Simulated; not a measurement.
# Band gap of SbAs (honeycomb monolayer) from density functionals to GW

Aim: the gap of SbAs (honeycomb monolayer) at several levels of theory on one structure, with the time that each takes.

Calculated with an electronic-structure code; density functionals, hybrids and G0W0, plane waves, PAW.

Most raw output is cut from this account.

**1. The starting structure**

The cell holds 2 atoms: 1 As and 1 Sb. Cell: a = 3.773 Å, b = 3.773 Å, c = 26.200 Å, α = 90.0°, β = 90.0°, γ = 120.0°. Vacuum lies along c.

The structure was relaxed with PBEsol-D3(BJ). The runs that relaxed it are not among those shown. Spin-orbit coupling is left out unless a step names it. The Coulomb interaction is cut off across the vacuum.

**2. PBEsol on the 6×6×1 mesh**

The cheap functional maps the bands first; the places of the edges decide which points the dearer methods must see.

This step: DFT, PBEsol, plane waves, PAW; PAW set soft_1.

File input.yaml:

```yaml
crystal:
  lattice:
    - [3.7728062046, 0.0, 0.0]
    - [-1.8864031023, 3.2673460168, 0.0]
    - [0.0, 0.0, 26.2]
  atoms:
    - { symbol: As, position: [0.3333333333, 0.6666666667, 0.5288420073] }
    - { symbol: Sb, position: [0.6666666667, 0.3333333333, 0.4711579927] }
  periodic: [true, true, false]
kpoints:
  mp_grid: { grid: [6, 6, 1] }
  band_path:
    path:
      - [0, 0, 0]
      - [0.5, 0, 0]
      - [0.3333333333333, 0.3333333333333, 0]
      - [0, 0, 0]
    npoints: 10
hamiltonian:
  xc: pbesol
  pseudopotentials: { kind: paw, paw: { folder: soft_1 }, xc_functional: pbe }
scf:
  occupations: { method: fermi_dirac, width: 0.02 }
  n_extra_bands: 4
output:
  eigenvalues: true
  write_density: true
  write_potential: true
  elf: true
  volumetric_format: npy
```

On the command line:

```bash
dft run input.yaml --threads 8 --pin off --max-ram 17510MiB --backend cpu --events-out ev --progress --plain --runs-dir out
```

The job ended after 2.1 s (8 threads of Arm Neoverse V1, shared host; peak memory 0.63 GiB; 14 s of CPU time).

Numbers from this step:

| Property | Result |
| --- | --- |
| filled bands | 15 |
| gap | 1.305 eV |
| valence top at | Γ |
| conduction bottom at | k = (0.000, 0.333, 0.000) |
| least direct gap | 1.885 eV |
| cell height | 26.2 Å |
| thickness between outer atoms | 1.511 Å |
| ionisation potential (top face) | 5.179 eV |
| electron affinity (top face) | 3.874 eV |

The gap is indirect, with the least direct gap 0.58 eV higher.

**3. PBEsol+SOC on the 6×6×1 mesh**

The many-body steps leave out spin-orbit coupling, so its effect is taken from a two-component run, with twice the bands.

This step: DFT, PBEsol with spin-orbit coupling, plane waves, PAW; PAW set soft_1.

File input.yaml:

```yaml
crystal:
  lattice:
    - [3.7728062046, 0.0, 0.0]
    - [-1.8864031023, 3.2673460168, 0.0]
    - [0.0, 0.0, 26.2]
  atoms:
    - { symbol: As, position: [0.3333333333, 0.6666666667, 0.5288420073] }
    - { symbol: Sb, position: [0.6666666667, 0.3333333333, 0.4711579927] }
  periodic: [true, true, false]
kpoints:
  mp_grid: { grid: [6, 6, 1] }
  band_path:
    path:
      - [0.0, 0.0, 0.0]
      - [0.5, 0.0, 0.0]
      - [0.3333333333, 0.3333333333, 0.0]
      - [0.0, 0.3333333333, 0.0]
    npoints: 1
hamiltonian:
  xc: pbesol
  pseudopotentials: { kind: paw_fr, paw: { folder: soft_1 }, xc_functional: pbe }
scf:
  occupations: { method: fixed }
  n_extra_bands: 8
magnetization:
  noncollinear: true
  spin_orbit: true
output:
  eigenvalues: true
```

Elapsed: 5.8 s, on 8 threads; peak memory 1.5 GiB.

This step gave:

```yaml
gap: 1.098 eV
valence_top_at: Γ
conduction_bottom_at: k = (0.000, 0.333, 0.000)
least_direct_gap: 1.682 eV
cell_height: 26.2 Å
thickness_between_outer_atoms: 1.511 Å
ionisation_potential_top_face: 5.000 eV
electron_affinity_top_face: 3.902 eV
```

The gap stands −0.21 eV against PBEsol.

**4. HSE06 on the 6×6×1 mesh**

The screened hybrid is the usual rung above semilocal functionals: a quarter of exact exchange, cut off beyond a few ångström.

This step: DFT, HSE06, plane waves, PAW; PAW set soft_1.

input.yaml, the sections that differ from step 3:

```yaml
hamiltonian:
  xc: hse06
  pseudopotentials: { kind: paw, paw: { folder: soft_1 } }
scf:
  occupations: { method: fixed }
  n_extra_bands: 4
output:
  eigenvalues: true
  write_density: true
  write_potential: true
  elf: true
  volumetric_format: npy
# crystal, kpoints: as in step 3
# magnetization: removed
```

It took 38 s on 8 threads; peak memory 4.1 GiB; 4.4 min of CPU time.

Numbers from this step:

```yaml
gap: 1.902 eV
valence_top_at: Γ
conduction_bottom_at: k = (0.000, 0.333, 0.000)
least_direct_gap: 2.667 eV
ionisation_potential_top_face: 5.551 eV
electron_affinity_top_face: 3.649 eV
```

The gap stands +0.60 eV against PBEsol.

**5. G0W0@PBEsol, 6×6×1 mesh, 476 empty bands, screening to 75 eV, PAW set soft_1 files**

G0W0 replaces the xc potential by the self-energy, built once from these orbitals. Only a window of levels is corrected, while the sums run over the empty bands that the input names. This step takes PAW set soft_1 files.

This step: G0W0 on PBEsol, plane waves, PAW; PAW set soft_1.

File input.yaml:

```yaml
crystal:
  lattice:
    - [3.7728062046, 0.0, 0.0]
    - [-1.8864031023, 3.2673460168, 0.0]
    - [0.0, 0.0, 26.2]
  atoms:
    - { symbol: As, position: [0.3333333333, 0.6666666667, 0.5288420073] }
    - { symbol: Sb, position: [0.6666666667, 0.3333333333, 0.4711579927] }
  periodic: [true, true, false]
kpoints:
  mp_grid: { grid: [6, 6, 1] }
hamiltonian:
  xc: pbesol
  pseudopotentials: { kind: paw, paw: { folder: soft_1 }, xc_functional: pbe }
scf:
  occupations: { method: fixed }
  convergence: { dr2_threshold: 1.0e-10 }
gw:
  n_empty_bands: 476
  ecut_chi: 75.0
  qp_bands: [v2, c2]
  qp_kpoints: band_edges
  screening: { model: contour_deformation }
```

It took 2.7 min on 8 threads; peak memory 7.4 GiB.

Numbers from this step:

```
bands summed                                 : 491
plane waves in the screening matrix          : 499
G0W0 gap on the mesh                         : 2.106 eV
k of the valence top                         : 0, 0, 0
k of the conduction bottom                   : 0, 0.3333, 0
starting gap on the mesh                     : 1.305 eV
least direct G0W0 gap on the computed points : 2.885 eV
```

The gap on the mesh goes from 1.31 eV to 2.11 eV, a correction of +0.80 eV. Between the two edge states, bare exchange in place of the xc potential would open the gap by 4.56 eV, and correlation takes back 3.76 eV.

**6. Gap and cost by level**

Times are wall times on 8 threads of Arm Neoverse V1, shared host, good to a factor of about two. G0W0 rows are gaps on the mesh, lowered by the amount that the mesh misses the start's edges, a rough step that assumes the same correction there, and left as they are where G0W0 moved an edge. Each GW time includes its own self-consistent start, and the row with a band path holds that path's cost.

```csv
level,mesh,"empty bands, cutoff",gap (eV),least direct gap (eV),time
PBEsol,6×6×1,-,1.30,1.89,2.1 s
PBEsol+SOC,6×6×1,-,1.10,1.68,5.8 s
HSE06,6×6×1,-,1.90,2.67,38 s
G0W0@PBEsol,6×6×1,"476, 75 eV",2.11,-,2.7 min
```

**7. Outcome**

* PBEsol: 1.30 eV
* PBEsol+SOC: 1.10 eV
* HSE06: 1.90 eV
* G0W0@PBEsol: 2.11 eV (491 bands)
* how G0W0 is read: gap on the mesh, lowered by the amount that the mesh misses the start's edges, a rough step that assumes the same correction there
* known limits: not at the basis limit; coarse mesh for a sheet; no spin-orbit coupling

**Reading.** The lowest rung within 0.25 eV of G0W0@PBEsol is HSE06 (1.90 eV). Of the functionals, HSE06 lies nearest G0W0@PBEsol (−0.20 eV), at 0.23 times its time. Spin-orbit coupling changes the PBEsol gap by −0.21 eV; only rows marked SOC hold it. Bands and cutoff are finite, so the gap is not at the basis limit. The miss can reach some tenths of an eV and take either sign; the mesh is an error of its own. The mesh in the plane is coarse for a sheet; gap and any exciton binding can still move on denser ones.

[Paths, hosts, dates, memory and timing lines, banners, echoed tables and standing remarks are left out of the program output.]

[Logs are printed without paths, hosts, clocks, repeated set-up lines and the standing remarks that a program may print on its own settings, such as how far it seeks lower states.]

[Runs of the session that timed out or met a known fault of the program may be left out.]

[Cells called generated may have been cut or substituted from an entry of the Crystallography Open Database or the Materials Project.]

[Hosts, paths, dates, database ids (printed as entryN), source tags and the programs' standing remarks are cut or masked in the printed files.]
